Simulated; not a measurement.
# AlH3 (model cell, started as ReO3 type): the cell at rest

Task: relax AlH3 (model cell, started as ReO3 type) tightly.

Main program and level: unnamed code; DFT PBEsol, scalar-relativistic, plane waves, PAW.

The structure was built from a prototype and need not be the compound's stable phase.

## Step 1: Starting point

It takes space group Pm-3m (No. 221, cubic). The conventional cell has a = 3.754 Å, b = 3.754 Å, c = 3.754 Å, α = 90.00°, β = 90.00°, γ = 90.00°. Al has 6 H at 1.88 Å nearest. Nearest to H lie 2 Al at 1.88 Å. Farther neighbours are not listed.

## Step 2: Probe on a coarse mesh

First a cheap look: the gap decides the mesh and the occupations, the pressure tells how far the cell has to move.

Contents of input.yaml:

```yaml
crystal:
  lattice:
    - [3.7539, 0.0, 0.0]
    - [0.0, 3.7539, 0.0]
    - [0.0, 0.0, 3.7539]
  atoms:
    - { symbol: Al, position: [0.0, 0.0, 0.0] }
    - { symbol: H, position: [0.5, 0.0, 0.0] }
    - { symbol: H, position: [0.0, 0.5, 0.0] }
    - { symbol: H, position: [0.0, 0.0, 0.5] }
kpoints:
  mp_grid: { grid: [6, 6, 6] }
hamiltonian:
  xc: pbesol
scf:
  occupations: { method: gaussian, width: 0.1 }
output:
  forces: true
  stress: true
  eigenvalues: true
```

On the command line:

```bash
dft run input.yaml --threads 4 --pin off --max-ram 7168MiB --backend cpu --events-out ev --progress --plain --runs-dir out
```

Numbers of over 12 decimals in the logs are rounded to 6 here.

The program printed:

```text
Engine: dft, aarch64-unknown-linux-gnu
Pseudopotentials: kind: paw
Pseudopotential: Al, paw, valence charge 3, recommended cutoff 420 eV (normal), Al.paw
Pseudopotential: H, paw, valence charge 1, recommended cutoff 420 eV (normal), H.paw
Functional definition: PBEsol
  exchange = pbesol_x
  correlation = pbesol_c
Crystal: 4 atoms, lattice volume = 52.899 Å³
[...]
P = ⅓ Tr σ = -10.2714 GPa (-102.714 kbar)
--- Band table (eV; the first three rows and the last of 20) ---
  k-point 0: bands = ["-8.1560", "-1.0255", "-1.0255", "3.6713", "3.6713", "3.6713", "7.6697"]
  k-point 1: bands = ["-7.9265", "-1.9252", "-0.9680", "3.8549", "3.8549", "4.2452", "8.6117"]
  k-point 2: bands = ["-7.3102", "-3.4993", "-0.8482", "4.3057", "4.3057", "5.3909", "8.8016"]
  k-point 19: bands = ["-3.4321", "-3.4321", "-3.4321", "-1.4968", "4.8884", "4.8884", "4.8884"]
[key lines of the parts left out:]
SCF converged after 6 iterations
Free energy (F): -570.821966 eV
Fermi energy:    -0.733164 eV
```

Elapsed: 0.74 s, on 4 threads of Arm Neoverse V2, shared host; peak memory 0.26 GiB; 1.1 s of CPU time.

Numbers from this step:

```yaml
pressure: -10.27 GPa
volume_per_atom: 13.22 Å³
gap_on_the_k_mesh: 0 eV
```

The coarse mesh shows no gap and a pressure of -10.3 GPa.

## Step 3: Coarse relaxation

The start is far from rest, so a relaxation with loose tolerances brings it close first.

Changes to input.yaml since step 2:

```diff
@@ -20 +20,6 @@
   eigenvalues: true
+relax:
+  adjacent_minimum: "off"
+  f_tol: 0.05
+  max_steps: 80
+  cell: { stress_tol: 0.5 }
```

The program printed:

```text
[...]
Crystal: 4 atoms, lattice volume = 52.899 Å³
Basis set: ecut = 420 eV, 1021 PW (Γ), exchange–correlation on 54×54×54 points (8 copies of the dense FFT grid, shifted against one another)
Bands: 7, of which v1, the nominal top of the filled ones, is band 3 counted from 1 (2 counted from 0)
Symmetry: 48 space group operations
[...]
k-points: 20 of 216
[...]
--- Relaxed structure (4 steps of the walk, 4 accepted, 1 SCFs on fresh bases) ---
  F+E_penalty+E_count = -571.34159953 eV   max|allowed force component| = 1.572e-31 eV/Å   (the final SCF, on the basis selected at the relaxed cell)
  cell:  # Å, volume = 39.8167 Å³
    - [3.414719, 0, 0]
    - [0, 3.414719, 0]
    - [0, 0, 3.414719]
  atoms:
    - { symbol: Al, position: [0, 0, 0] }
    - { symbol: H, position: [0.5, 0, 0] }
    - { symbol: H, position: [0, 0.5, 0] }
    - { symbol: H, position: [0, 0, 0.5] }
[key lines of the parts left out:]
SCF converged after 4 iterations
Free energy (F): -571.341600 eV
Fermi energy:    0.968073 eV
P = ⅓ Tr σ = -0.1451 GPa (-1.451 kbar)
```

Elapsed: 1.1 s, on 4 threads; peak memory 0.28 GiB.

The steps of the relaxation:

```csv
step,energy less that of the first step (eV),largest force component (eV/Å),pressure (GPa),volume (Å³)
1,0.0000,0.0000,-10.27,52.90
2,-0.3965,0.0000,-6.20,45.53
3,-0.5219,0.0000,1.27,38.98
4,-0.5244,0.0000,-0.03,39.82
5*,-0.5196,0.0000,-0.15,39.82
```

Relaxation steps marked * repeat the geometry before them on a plane-wave basis chosen anew for their cell, so energy and pressure can jump there.

The run keeps the 48 symmetry operations that it works with, so distortions that break them were not tested.

```
conventional cell, symmetrised  before  after   change
                         a (Å)   3.754  3.415   -9.0 %
                         b (Å)   3.754  3.415   -9.0 %
                         c (Å)   3.754  3.415   -9.0 %
              volume (Å³/atom)   13.22   9.95  -24.7 %
```

Final coordinates:

```xyz
4
Lattice="3.4147 0.0000 0.0000 0.0000 3.4147 0.0000 0.0000 0.0000 3.4147" Properties=species:S:1:pos:R:3 pbc="T T T"
Al    0.0000    0.0000    0.0000
H     1.7074    0.0000    0.0000
H     0.0000    1.7074    0.0000
H     0.0000    0.0000    1.7074
```

This step gave:

| Item | Value |
| --- | --- |
| pressure | -0.1451 GPa |
| volume per atom | 9.954 Å³ |
| gap on the k-mesh | 0.4859 eV |
| direct gap on mesh | 3.608 eV |

In this step the volume went from 13.22 to 9.95 Å³/atom.

## Step 4: Bringing the structure to rest

Harmonic phonons are second derivatives at a point where the forces vanish, and they are wanted at zero stress, so atoms and cell are relaxed first.

Contents of input.yaml:

```yaml
crystal:
  lattice:
    - [3.4147194344, 0.0, 0.0]
    - [0.0, 3.4147194344, 0.0]
    - [0.0, 0.0, 3.4147194344]
  atoms:
    - { symbol: Al, position: [0.0, 0.0, 0.0] }
    - { symbol: H, position: [0.5, 0.0, 0.0] }
    - { symbol: H, position: [0.0, 0.5, 0.0] }
    - { symbol: H, position: [0.0, 0.0, 0.5] }
kpoints:
  mp_grid: { grid: [10, 10, 10] }
hamiltonian:
  xc: pbesol
scf:
  occupations: { method: gaussian, width: 0.02 }
output:
  forces: true
  stress: true
  eigenvalues: true
relax:
  adjacent_minimum: "off"
  f_tol: 0.005
  max_steps: 80
  cell: { stress_tol: 0.05 }
```

The program printed:

```text
[...]
Crystal: 4 atoms, lattice volume = 39.817 Å³
Basis set: ecut = 420 eV, 751 PW (Γ), exchange–correlation on 48×48×48 points (8 copies of the dense FFT grid, shifted against one another)
Bands: 7, of which v1, the nominal top of the filled ones, is band 3 counted from 1 (2 counted from 0)
[... 1 set-up line as in the run before ...]
[...]
k-points: 56 of 1000
[...]
SCF iter   1: F=—  HF=-571.346127 eV  |F-HF|=—  |Δ(HF+E_count)|=         —  Δρ=7.56e-3  dr2=1.51e-2  ethr=1.77e-3  ⟨swp⟩=5.8  Hψ=3525  notcnv=0
[...]
SCF iter   6: F=-571.341674 eV  HF=-571.341674 eV  |F-HF|=8.64e-12  |Δ(HF+E_count)|=   4.20e-9  Δρ=4.46e-7  dr2=6.51e-11  ethr=1.90e-11  ⟨swp⟩=1.1  Hψ=1120  notcnv=0
SCF 1 converged in 6 iterations: F = -571.341674 eV  dr2 = 6.51e-11
[...]
relax step   1: F+E_penalty+E_count = -571.34167444 eV  Δ(F+E_penalty+E_count) = +0.000e0 eV  max|allowed force component| = 1.906e-30 eV/Å  Δτ_max = 0.0000 Å  P = -0.142 GPa  Ω = 39.817 Å³  (6 SCF iters, dr2 threshold 1.00e-7 eV, accepted)
Crystal: 4 atoms, lattice volume = 39.751 Å³
[...]
SCF iter   3: F=-571.341780 eV  HF=-571.341780 eV  |F-HF|=1.26e-8  |Δ(HF+E_count)|=   1.47e-7  Δρ=4.84e-6  dr2=8.09e-9  ethr=8.40e-10  ⟨swp⟩=3.0  Hψ=1454  notcnv=0
SCF 2 converged in 3 iterations: F = -571.341780 eV  dr2 = 8.09e-9
relax step   2: F+E_penalty+E_count = -571.34177990 eV  Δ(F+E_penalty+E_count) = -1.055e-4 eV  max|allowed force component| = 4.211e-31 eV/Å  Δτ_max = 0.0000 Å  P = -0.042 GPa  Ω = 39.751 Å³  energy of the carried Pulay correction = +6.750e-5 eV  (3 SCF iters, dr2 threshold 5.04e-8 eV, accepted)
[...]
SCF iter   4: F=-571.341710 eV  HF=-571.341710 eV  |F-HF|=4.55e-13  |Δ(HF+E_count)|=   2.21e-9  Δρ=1.95e-7  dr2=1.25e-11  ethr=1.00e-12  ⟨swp⟩=3.1  Hψ=1437  notcnv=0
SCF 3 converged in 4 iterations: F = -571.341710 eV  dr2 = 1.25e-11
relax step   3: F+E_penalty+E_count = -571.34171025 eV  Δ(F+E_penalty+E_count) = +6.966e-5 eV  max|allowed force component| = 7.447e-31 eV/Å  Δτ_max = 0.0000 Å  P = -0.044 GPa  Ω = 39.751 Å³  stress off target by 4.43e-2 GPa  SCF on the basis re-selected at this cell (its energy is not comparable with the rows above)  (4 SCF iters)
[...]
SCF converged after 4 iterations
Free energy (F): -571.341710 eV
[...]
Internal energy: -571.341710 eV  (E = F + TS)
E sigma→0 (E₀):  -571.341710 eV
Fermi energy:    0.971950 eV
[...]
--- Stress (GPa, compression-positive) ---
       -0.044319      -0.000000       0.000000
       -0.000000      -0.044319      -0.000000
        0.000000      -0.000000      -0.044319
  P = ⅓ Tr σ = -0.0443 GPa (-0.443 kbar)
--- Band table (eV; the first three rows and the last of 56) ---
[...]
--- Relaxed structure (2 steps of the walk, 2 accepted, 1 SCFs on fresh bases) ---
[...]
cell:  # Å, volume = 39.7508 Å³
    - [3.412836, 0, 0]
    - [0, 3.412836, 0.0]
    - [0, 0.0, 3.412836]
  atoms:
    - { symbol: Al, position: [0, 0, 0] }
    - { symbol: H, position: [0.500000, 0, 0] }
    - { symbol: H, position: [0, 0.500000, 0] }
    - { symbol: H, position: [0, 0, 0.500000] }
```

Elapsed: 0.93 s, on 4 threads; peak memory 0.29 GiB; 2.9 s of CPU time.

Little changed from the start: no atom moved by 0.005 Å and no cell edge by 0.1 %.

This step gave:

| Item | Value |
| --- | --- |
| pressure | -0.04432 GPa |
| gap on the k-mesh | 0.4944 eV |
| volume per atom | 9.938 Å³ |
| direct gap on mesh | 3.619 eV |

In this step the volume went from 9.95 to 9.94 Å³/atom.

## Step 5: Tight relaxation

Phonons need a cell at rest on their own settings, so the relaxation is repeated with tight tolerances on forces and stress on the k mesh and occupations of the first response run.

Contents of input.yaml:

```yaml
crystal:
  lattice:
    - [3.412835894, 0.0, 0.0]
    - [0.0, 3.412835894, 0.0]
    - [0.0, 0.0, 3.412835894]
  atoms:
    - { symbol: Al, position: [0.0, 0.0, 0.0] }
    - { symbol: H, position: [0.5, 0.0, 0.0] }
    - { symbol: H, position: [0.0, 0.5, 0.0] }
    - { symbol: H, position: [0.0, 0.0, 0.5] }
kpoints:
  mp_grid: { grid: [12, 12, 12] }
hamiltonian:
  xc: pbesol
scf:
  occupations: { method: fixed }
output:
  forces: true
  stress: true
  eigenvalues: true
relax:
  adjacent_minimum: "off"
  f_tol: 0.001
  max_steps: 60
  cell: { stress_tol: 0.01 }
```

The program printed:

```text
[...]
Crystal: 4 atoms, lattice volume = 39.751 Å³
Basis set: ecut = 420 eV, 751 PW (Γ), exchange–correlation on 48×48×48 points (8 copies of the dense FFT grid, shifted against one another)
Bands: 7, of which v1, the nominal top of the filled ones, is band 3 counted from 1 (2 counted from 0)
[... 1 set-up line as in the run before ...]
[...]
k-points: 84 of 1728
[...]
--- Band table (eV; the first three rows and the last of 84) ---
[...]
--- Relaxed structure (3 steps of the walk, 3 accepted, 1 SCFs on fresh bases) ---
[...]
cell:  # Å, volume = 39.7218 Å³
    - [3.412006, 0, 0]
    - [0, 3.412006, 0.0]
    - [0, 0.0, 3.412006]
  atoms:
    - { symbol: Al, position: [0, 0, 0] }
    - { symbol: H, position: [0.500000, 0, 0] }
    - { symbol: H, position: [0, 0.500000, 0] }
    - { symbol: H, position: [0, 0, 0.500000] }
[key lines of the parts left out:]
SCF converged after 7 iterations
Free energy (F): -571.341705 eV
Fermi energy:    0.728612 eV
P = ⅓ Tr σ = -0.0009 GPa (-0.009 kbar)
```

Elapsed: 1.6 s, on 4 threads; peak memory 0.3 GiB.

Little changed from the start: no atom moved by 0.005 Å and no cell edge by 0.1 %.

Numbers from this step:

- pressure: -8.93e-4 GPa
- gap on the k-mesh: 0.4981 eV
- volume per atom: 9.930 Å³
- direct gap on mesh: 3.624 eV

The forces vanish by symmetry and the pressure is -0.001 GPa, within the tolerances set. The cell now holds 9.93 Å³/atom.

## Step 6: Outcome

```json
{
 "space group after relaxation (within 0.01 Å)": "Pm-3m",
 "lattice constant a": "3.412 Å",
 "lattice constant b": "3.412 Å",
 "lattice constant c": "3.412 Å",
 "volume per atom": "9.93 Å³",
 "gap on the k-mesh": "0.498 eV"
}
```

**Reading.** The forces vanish by symmetry and the pressure is -0.001 GPa, within the tolerances set. The cell now holds 9.93 Å³/atom. The relaxation keeps the symmetry of its start, so it says nothing on stability against lower symmetry. The starting cell was built on a prototype and not taken from a measurement, so the phase need not exist.

[Logs are printed without paths, hosts, clocks, repeated set-up lines and the standing remarks that a program may print on its own settings, such as how far it seeks lower states.]

[Hosts, paths, dates, database ids (printed as entryN), source tags and the programs' standing remarks are cut or masked in the printed files.]
